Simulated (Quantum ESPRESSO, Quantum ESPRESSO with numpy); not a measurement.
# Strain and the band edges of GeF2 (invented, fluorite type), part 2 of 2

Wanted: volume and shear deformation potentials of GeF2 (invented, fluorite type), with elastic constants from the same runs. The cell was relaxed beforehand at this level; its volume lies 27.5 % over that of the starting entry.

Quantum ESPRESSO 7.5; DFT LDA, scalar-relativistic, plane waves, GBRV ultrasoft pseudopotentials.

So far. Step 6 (Ground state of the strained cell: uniform, -1 %): The run ends at a pressure of 4.33 GPa. Step 8 (Ground state of the strained cell: along z, +1 %): The run ends at a pressure of -0.27 GPa.

### Step 10. Ground state of the strained cell: along z, -1 %

The opposite sign, so that central differences cancel the even orders.

The cell differs from the one that the last finished run ended in (a 3.813 → 3.775 Å, b 3.813 → 3.775 Å, α 60.2 → 59.8°, β 60.2 → 59.8°, γ 59.7 → 60.3°).

Input file scf.in:

```
&CONTROL
  calculation = 'scf'
  prefix      = 'x'
  outdir      = './tmp'
  pseudo_dir  = './pseudo'
  tprnfor     = .true.
  tstress     = .true.
/
&SYSTEM
  ibrav       = 0
  nat         = 3
  ntyp        = 2
  ecutwfc     = 45.0
  ecutrho     = 270.0
  occupations = 'fixed'
  nbnd        = 16
/
&ELECTRONS
  conv_thr         = 1.0d-10
  mixing_beta      = 0.7
  electron_maxstep = 100
/
ATOMIC_SPECIES
 Ge     72.6300  Ge.upf
 F      18.9984  F.upf
CELL_PARAMETERS angstrom
     0.000000000    2.682454657    2.655630110
     2.682454657    0.000000000    2.655630110
     2.682454657    2.682454657    0.000000000
ATOMIC_POSITIONS crystal
 Ge     0.000000000   0.000000000   0.000000000
 F      0.250000000   0.250000000   0.250000000
 F      0.750000000   0.750000000   0.750000000
K_POINTS automatic
 6 6 6 0 0 0
```

Command:

```sh
$ OMP_NUM_THREADS=1 mpirun -n 4 pw.x -nk 4 -in scf.in > scf.out
```

Output:

```text
[banner, memory and clock lines left out]
Program PWSCF v.7.5

     Message from routine setup:
     using ibrav=0 with symmetry is DISCOURAGED, use correct ibrav instead

     G-vector sticks info

     bravais-lattice index     =            0
     lattice parameter (alat)  =       7.1330  a.u.
     unit-cell volume          =     257.9045 (a.u.)^3
     number of atoms/cell      =            3
     number of atomic types    =            2
     number of electrons       =        28.00
[...]
atom    3 type  2   force =     0.00000000    0.00000000    0.00000000

     Total force =     0.000000     Total SCF correction =     0.000000

     Computing stress (Cartesian axis) and pressure

          total   stress  (Ry/bohr**3)                   (kbar)     P=       19.25
   0.00011068   0.00000000  -0.00000000           16.28        0.00       -0.00
  -0.00000000   0.00011068  -0.00000000           -0.00       16.28       -0.00
  -0.00000000  -0.00000000   0.00017127           -0.00       -0.00       25.19

     XML data file, charge density, pseudopotentials, collected wavefunctions
[key lines of the parts left out:]
!    total energy              =    -310.30273005 Ry
convergence has been achieved in  10 iterations
```

It took 3.4 s on 4 MPI ranks of Arm Neoverse V1, shared host; peak memory 0.28 GiB.

The run ends at a pressure of 1.93 GPa.

### Step 11. Strained cell: along z, -1 %

Input file bands.in:

```
&CONTROL
  verbosity = 'high'
  calculation = 'bands'
  prefix      = 'x'
  outdir      = './tmp'
  pseudo_dir  = './pseudo'
/
&SYSTEM
  nbnd = 20
  ibrav       = 0
  nat         = 3
  ntyp        = 2
  ecutwfc     = 45.0
  ecutrho     = 270.0
  occupations = 'fixed'
/
&ELECTRONS
  diago_full_acc = .true.
  diago_thr_init = 1.0d-9
  conv_thr         = 1.0d-10
  mixing_beta      = 0.7
  electron_maxstep = 100
/
ATOMIC_SPECIES
 Ge     72.6300  Ge.upf
 F      18.9984  F.upf
CELL_PARAMETERS angstrom
     0.000000000    2.682454657    2.655630110
     2.682454657    0.000000000    2.655630110
     2.682454657    2.682454657    0.000000000
ATOMIC_POSITIONS crystal
 Ge     0.000000000   0.000000000   0.000000000
 F      0.250000000   0.250000000   0.250000000
 F      0.750000000   0.750000000   0.750000000
K_POINTS crystal
 7
   0.000000000  0.398557038  0.398557038 1
   0.398557038  0.000000000  0.398557038 1
   0.398557038  0.398557038  0.000000000 1
   0.000000000  0.500000000  0.000000000 1
   0.500000000  0.000000000  0.000000000 1
   0.000000000  0.000000000  0.500000000 1
   0.500000000  0.500000000  0.500000000 1
```

Command:

```sh
$ OMP_NUM_THREADS=1 mpirun -n 4 pw.x -nk 4 -in bands.in > bands.out
```

Output:

```text
[banner, memory and clock lines left out]
Program PWSCF v.7.5

     Atomic positions and unit cell read from directory:
     ./tmp/x.save/

     Message from routine setup:
     using ibrav=0 with symmetry is DISCOURAGED, use correct ibrav instead

     G-vector sticks info

     bravais-lattice index     =            0
     lattice parameter (alat)  =       7.1330  a.u.
     unit-cell volume          =     257.9045 (a.u.)^3
     number of atoms/cell      =            3
     number of atomic types    =            2
     number of electrons       =        28.00
[...]
12.6999  14.4267  20.3919  22.9931

          k =-0.0000 0.0000 0.5665 (  1314 PWs)   bands (ev):

[...]
12.6867  14.4703  20.5443  22.8889

          k = 0.3518-0.3518 0.3553 (  1324 PWs)   bands (ev):

[...]
12.1246  18.7607  19.0794  19.1568

     [... levels at further points cut ...]
          k = 0.3518 0.3518 0.3553 (  1324 PWs)   bands (ev):

   -18.0255 -17.8990 -17.8984 -17.8849 -17.8840 -16.3162 -16.1733  -1.6905
     0.7818   1.2207   1.2587   1.7486   1.7677   5.4661  10.2875  12.1229
    12.1246  18.7607  19.0794  19.1568

     XML data file, pseudopotentials, collected wavefunctions
```

Wall time 1.2 s (4 MPI ranks); peak memory 0.28 GiB; 4.4 s of CPU time.

From the highest filled level of the list; bands 1 to 14 are filled. Levels at the listed points:

```tsv
k1	k2	k3	band 12 (eV)	band 13 (eV)	band 14 (eV)	band 15 (eV)	band 16 (eV)	band 17 (eV)
0	0.3986	0.3986	-2.605	-2.586	-0.5032	3.671	7.185	7.234
0.3986	0	0.3986	-2.605	-2.586	-0.5032	3.671	7.185	7.234
0.3986	0.3986	0	-2.653	-2.557	-0.5722	3.616	7.221	7.221
0	0.5	0	-3.717	-3.698	0	4.821	6.657	6.659
0.5	0	0	-3.717	-3.698	0	4.821	6.657	6.659
0	0	0.5	-3.717	-3.698	0	4.821	6.657	6.659
0.5	0.5	0.5	-3.717	-3.698	0	4.821	6.657	6.659
```

### Step 12. Ground state of the strained cell: shear along [111], +1 %

A shear along [111] gives the trigonal potential and C44. The ions follow it, since the sublattices can shift against each other.

The cell differs from the one that the last finished run ended in (a 3.775 → 3.832 Å, b 3.775 → 3.832 Å, c 3.794 → 3.832 Å, α 59.8 → 58.7°, β 59.8 → 58.7°, γ 60.3 → 58.7°).

Input file relax.in:

```
&CONTROL
  calculation   = 'relax'
  prefix        = 'x'
  outdir        = './tmp'
  pseudo_dir    = './pseudo'
  tprnfor       = .true.
  tstress       = .true.
  forc_conv_thr = 1.5d-04
  etot_conv_thr = 1.0d-06
  nstep         = 40
/
&SYSTEM
  ibrav       = 0
  nat         = 3
  ntyp        = 2
  ecutwfc     = 45.0
  ecutrho     = 270.0
  occupations = 'fixed'
  nbnd        = 16
/
&ELECTRONS
  conv_thr         = 1.0d-10
  mixing_beta      = 0.7
  electron_maxstep = 100
/
&IONS
/
ATOMIC_SPECIES
 Ge     72.6300  Ge.upf
 F      18.9984  F.upf
CELL_PARAMETERS angstrom
     0.053649093    2.709279204    2.709279204
     2.709279204    0.053649093    2.709279204
     2.709279204    2.709279204    0.053649093
ATOMIC_POSITIONS crystal
 Ge     0.000000000   0.000000000   0.000000000
 F      0.250000000   0.250000000   0.250000000
 F      0.750000000   0.750000000   0.750000000
K_POINTS automatic
 6 6 6 0 0 0
```

Command:

```sh
$ OMP_NUM_THREADS=1 mpirun -n 4 pw.x -nk 4 -in relax.in > relax.out
```

Output:

```text
[banner, memory and clock lines left out]
Program PWSCF v.7.5

     Message from routine setup:
     using ibrav=0 with symmetry is DISCOURAGED, use correct ibrav instead

     G-vector sticks info

     bravais-lattice index     =            0
     lattice parameter (alat)  =       7.2412  a.u.
     unit-cell volume          =     260.4320 (a.u.)^3
     number of atoms/cell      =            3
     number of atomic types    =            2
     number of electrons       =        28.00
[...]
bfgs converged in   7 scf cycles and   6 bfgs steps
     (criteria: energy <  1.0E-06 Ry, force <  1.5E-04 Ry/Bohr)

     End of BFGS Geometry Optimization

     Final energy             =    -310.3028186036 Ry

     File ./tmp/x.bfgs deleted, as requested
Begin final coordinates

ATOMIC_POSITIONS (crystal)
[...]
F                0.2487349934        0.2487349934        0.2487349934
F                0.7512650066        0.7512650066        0.7512650066
End final coordinates

     XML data file, charge density, pseudopotentials, collected wavefunctions
[key lines of the parts left out:]
!    total energy              =    -310.30281860 Ry
convergence has been achieved in   1 iterations
```

Run time: 12 s. Hardware: 4 MPI ranks; peak memory 0.28 GiB.

### Step 13. Strained cell: shear along [111], +1 %

Changes to bands.in since step 11:

```diff
@@ -2,6 +2,6 @@
   verbosity = 'high'
-  calculation = 'bands'
-  prefix      = 'x'
-  outdir      = './tmp'
-  pseudo_dir  = './pseudo'
+  calculation   = 'bands'
+  prefix        = 'x'
+  outdir        = './tmp'
+  pseudo_dir    = './pseudo'
 /
@@ -27,9 +27,9 @@
 CELL_PARAMETERS angstrom
-     0.000000000    2.682454657    2.655630110
-     2.682454657    0.000000000    2.655630110
-     2.682454657    2.682454657    0.000000000
+     0.053649093    2.709279204    2.709279204
+     2.709279204    0.053649093    2.709279204
+     2.709279204    2.709279204    0.053649093
 ATOMIC_POSITIONS crystal
  Ge     0.000000000   0.000000000   0.000000000
- F      0.250000000   0.250000000   0.250000000
- F      0.750000000   0.750000000   0.750000000
+ F      0.248734993   0.248734993   0.248734993
+ F      0.751265007   0.751265007   0.751265007
 K_POINTS crystal
```

Command:

```sh
$ OMP_NUM_THREADS=1 mpirun -n 4 pw.x -nk 4 -in bands.in > bands.out
```

Output:

```text
[banner, memory and clock lines left out]
Program PWSCF v.7.5

     Atomic positions and unit cell read from directory:
     ./tmp/x.save/

     Message from routine setup:
     using ibrav=0 with symmetry is DISCOURAGED, use correct ibrav instead

     G-vector sticks info

     bravais-lattice index     =            0
     lattice parameter (alat)  =       7.2412  a.u.
     unit-cell volume          =     260.4320 (a.u.)^3
     number of atoms/cell      =            3
     number of atomic types    =            2
     number of electrons       =        28.00
[...]
12.5604  14.3042  20.2239  22.7773

          k =-0.0056-0.0056 0.5694 (  1324 PWs)   bands (ev):

[...]
12.5604  14.3042  20.2239  22.7773

          k = 0.3572-0.3643 0.3572 (  1334 PWs)   bands (ev):

[...]
12.0301  18.5555  18.6316  19.2134

     [... levels at further points cut ...]
          k = 0.3501 0.3501 0.3501 (  1338 PWs)   bands (ev):

   -18.1573 -18.0518 -18.0518 -18.0392 -18.0392 -16.4157 -16.2837  -1.7725
     0.7976   1.1792   1.1792   1.7035   1.7035   5.2831   9.9405  11.9860
    11.9860  18.6661  19.0426  19.0426

     XML data file, pseudopotentials, collected wavefunctions
```

The job ended after 1.2 s (4 MPI ranks; peak memory 0.28 GiB; 4.5 s of CPU time).

From the highest filled level of the list; bands 1 to 14 are filled. Levels at the listed points:

```tsv
k1	k2	k3	band 12 (eV)	band 13 (eV)	band 14 (eV)	band 15 (eV)	band 16 (eV)	band 17 (eV)
0	0.3986	0.3986	-2.554	-2.535	-0.5254	3.654	7.099	7.254
0.3986	0	0.3986	-2.554	-2.535	-0.5254	3.654	7.099	7.254
0.3986	0.3986	0	-2.554	-2.535	-0.5254	3.654	7.099	7.254
0	0.5	0	-3.664	-3.623	0	4.873	6.511	6.724
0.5	0	0	-3.664	-3.623	0	4.873	6.511	6.724
0	0	0.5	-3.664	-3.623	0	4.873	6.511	6.724
0.5	0.5	0.5	-3.603	-3.603	-0.0229	4.634	6.68	6.68
```

### Step 14. Ground state of the strained cell: shear along [111], -1 %

The opposite sign, so that central differences cancel the even orders.

The cell differs from the one that the last finished run ended in (a 3.832 → 3.756 Å, b 3.832 → 3.756 Å, c 3.832 → 3.756 Å, α 58.7 → 61.3°, β 58.7 → 61.3°, γ 58.7 → 61.3°).

Changes to relax.in since step 12:

```diff
@@ -31,5 +31,5 @@
 CELL_PARAMETERS angstrom
-     0.053649093    2.709279204    2.709279204
-     2.709279204    0.053649093    2.709279204
-     2.709279204    2.709279204    0.053649093
+    -0.053649093    2.655630110    2.655630110
+     2.655630110   -0.053649093    2.655630110
+     2.655630110    2.655630110   -0.053649093
 ATOMIC_POSITIONS crystal
```

Command:

```sh
$ OMP_NUM_THREADS=1 mpirun -n 4 pw.x -nk 4 -in relax.in > relax.out
```

Output:

```text
[banner, memory and clock lines left out]
Program PWSCF v.7.5

     Message from routine setup:
     using ibrav=0 with symmetry is DISCOURAGED, use correct ibrav instead

     G-vector sticks info

     bravais-lattice index     =            0
     lattice parameter (alat)  =       7.0978  a.u.
     unit-cell volume          =     260.4309 (a.u.)^3
     number of atoms/cell      =            3
     number of atomic types    =            2
     number of electrons       =        28.00
[...]
bfgs converged in   7 scf cycles and   6 bfgs steps
     (criteria: energy <  1.0E-06 Ry, force <  1.5E-04 Ry/Bohr)

     End of BFGS Geometry Optimization

     Final energy             =    -310.3028127304 Ry

     File ./tmp/x.bfgs deleted, as requested
Begin final coordinates

ATOMIC_POSITIONS (crystal)
[...]
F                0.2516162906        0.2516162906        0.2516162906
F                0.7483837094        0.7483837094        0.7483837094
End final coordinates

     XML data file, charge density, pseudopotentials, collected wavefunctions
[key lines of the parts left out:]
!    total energy              =    -310.30281273 Ry
convergence has been achieved in   2 iterations
```

Wall time 12 s (4 MPI ranks); peak memory 0.28 GiB; 48 s of CPU time.

The relaxation ends 0.4 meV an atom lower, with a largest force of 1.6e-4 eV/Å.

### Step 15. Strained cell: shear along [111], -1 %

Changes to bands.in since step 13:

```diff
@@ -27,9 +27,9 @@
 CELL_PARAMETERS angstrom
-     0.053649093    2.709279204    2.709279204
-     2.709279204    0.053649093    2.709279204
-     2.709279204    2.709279204    0.053649093
+    -0.053649093    2.655630110    2.655630110
+     2.655630110   -0.053649093    2.655630110
+     2.655630110    2.655630110   -0.053649093
 ATOMIC_POSITIONS crystal
  Ge     0.000000000   0.000000000   0.000000000
- F      0.248734993   0.248734993   0.248734993
- F      0.751265007   0.751265007   0.751265007
+ F      0.251616291   0.251616291   0.251616291
+ F      0.748383709   0.748383709   0.748383709
 K_POINTS crystal
```

Command:

```sh
$ OMP_NUM_THREADS=1 mpirun -n 4 pw.x -nk 4 -in bands.in > bands.out
```

Output:

```text
[banner, memory and clock lines left out]
Program PWSCF v.7.5

     Atomic positions and unit cell read from directory:
     ./tmp/x.save/

     Message from routine setup:
     using ibrav=0 with symmetry is DISCOURAGED, use correct ibrav instead

     G-vector sticks info

     bravais-lattice index     =            0
     lattice parameter (alat)  =       7.0978  a.u.
     unit-cell volume          =     260.4309 (a.u.)^3
     number of atoms/cell      =            3
     number of atomic types    =            2
     number of electrons       =        28.00
[...]
12.5619  14.3047  20.2251  22.7761

          k = 0.0056 0.0056 0.5582 (  1327 PWs)   bands (ev):

[...]
12.5619  14.3047  20.2251  22.7761

          k = 0.3501-0.3431 0.3501 (  1340 PWs)   bands (ev):

[...]
12.0579  18.6073  18.6759  19.2906

     [... levels at further points cut ...]
          k = 0.3572 0.3572 0.3572 (  1308 PWs)   bands (ev):

   -18.1802 -18.0522 -18.0522 -18.0376 -18.0376 -16.3742 -16.2516  -1.7891
     0.6098   1.1437   1.1437   1.6349   1.6349   5.3075  10.2997  11.8885
    11.8885  18.5141  18.8584  18.8584

     XML data file, pseudopotentials, collected wavefunctions
```

Run time: 1.2 s. Hardware: 4 MPI ranks; peak memory 0.28 GiB.

From the highest filled level of the list; bands 1 to 14 are filled. Levels at the listed points:

```tsv
k1	k2	k3	band 12 (eV)	band 13 (eV)	band 14 (eV)	band 15 (eV)	band 16 (eV)	band 17 (eV)
0	0.3986	0.3986	-2.554	-2.536	-0.5275	3.652	7.094	7.254
0.3986	0	0.3986	-2.554	-2.536	-0.5275	3.652	7.094	7.254
0.3986	0.3986	0	-2.554	-2.536	-0.5275	3.652	7.094	7.254
0	0.5	0	-3.648	-3.595	-0.0102	4.751	6.545	6.75
0.5	0	0	-3.648	-3.595	-0.0102	4.751	6.545	6.75
0	0	0.5	-3.648	-3.595	-0.0102	4.751	6.545	6.75
0.5	0.5	0.5	-3.673	-3.673	0	4.992	6.581	6.581
```

### Step 16. Deformation potentials

Levels of different cells share no zero. Differences between bands need none; single edges are taken against the potential at the nuclei and a deep semicore band.

This step: DFT LDA, scalar-relativistic, plane waves, GBRV ultrasoft pseudopotentials (Quantum ESPRESSO with numpy post-processing).

This step gave:

| Quantity | Value |
| --- | --- |
| bulk modulus | 109.9 GPa |
| conduction volume potential | -1.342 eV, from the deepest semicore band |
| valence volume potential | -2.172 eV, from the deepest semicore band |
| C11 | 168.5 GPa |
| C12 | 80.2 GPa |
| C44 | 21.5 GPa |
| Ξu of the Δ valleys | 5.492 eV, Herring-Vogt Xi_u of that conduction valley |
| effective acoustic potentials | 4.93 eV, electrons, as the scattering model takes them: the volume part, with a shear part where a uniaxial potential or b and d were obtained; below cubic symmetry the r.m.s. over the strain directions that were run, each counted once |
| volume deformation potential of the gap | 0.831 eV, dE_gap/dlnV |
| pressure coefficient of the gap | -7.6 meV/GPa |

Central differences at +-0.01; hydro per unit volume strain; trig: xy = yz = xz; mean over a degenerate set; potential at the nuclei: smooth potential under a Gaussian of 0.2 Å, mean over atoms; neither reference gives absolute potentials. Deformation, by row:

```tsv
strain	band	point	kx (Å⁻¹)	ky (Å⁻¹)	kz (Å⁻¹)	dE/d(strain), from the electrostatic potential at the nuclei (eV)	the same from the deepest semicore band (eV)	lowest branch less the mean (eV)	highest branch less the mean (eV)
hydro	conduction	Γ-X 0.80	0.934	0	0	-4.247	-1.342	-	-
hydro	valence	L	-0.586	0.586	-0.586	-5.077	-2.172	-	-
zz	conduction	Γ-X 0.80	0.934	0	0	-6.077	-3.161	-	-
zz	conduction	Γ-X 0.80	0	0	0.934	-0.585	2.331	-	-
zz	valence	L	-0.586	0.586	-0.586	-5.074	-2.157	-	-
trig	conduction	Γ-X 0.80	0.934	0	0	0.023	0.002	-	-
trig	valence	L	-0.586	0.586	-0.586	0.441	0.42	-	-
trig	valence	L	-0.586	-0.586	-0.586	-1.216	-1.237	-	-
```

One per cent more volume, by uniform scaling, moves the gap of 3.66 eV by +8 meV.

### Step 17. Outcome

```yaml
bulk_modulus: 109.9 GPa
conduction_volume_potential: -1.342 eV, from the deepest semicore band
valence_volume_potential: -2.172 eV, from the deepest semicore band
c11: 168.5 GPa
c12: 80.2 GPa
c44: 21.5 GPa
u_of_the_delta_valleys: 5.492 eV, Herring-Vogt Xi_u of that conduction valley
effective_acoustic_potentials: 4.93 eV, electrons, as the scattering model takes them: the volume part, with a shear part where a uniaxial potential or b and d were obtained; below cubic symmetry the r.m.s. over the strain directions that were run, each counted once
volume_deformation_potential_of_the_gap: 0.831 eV, dE_gap/dlnV
pressure_coefficient_of_the_gap: -7.6 meV/GPa
```

In words: The gap changes by 0.83 eV per unit of uniform volume strain, and by -8 meV per GPa of hydrostatic pressure. Uniform shrinking of the cell narrows the gap. A stretch along a cube axis splits the equivalent conduction valleys, which repopulates them and changes the conductivity mass. Differences between bands need no reference. Shifts of a single edge depend on the reference, and neither one used here is absolute. Spin–orbit coupling is left out, which can shift and split bands of the heavier elements. The structure was built on a prototype and is not known to exist; its stability against other structures was not tested. A zone-centre mode is imaginary: this structure is unstable and would distort.

[Launcher and loader lines and one remark on files are left out of these logs.]

[Logs are printed without paths, hosts, clocks, repeated set-up lines and the standing remarks that a program may print on its own settings, such as how far it seeks lower states.]

[Hosts, paths, dates, database ids (printed as entryN), source tags and the programs' standing remarks are cut or masked in the printed files.]
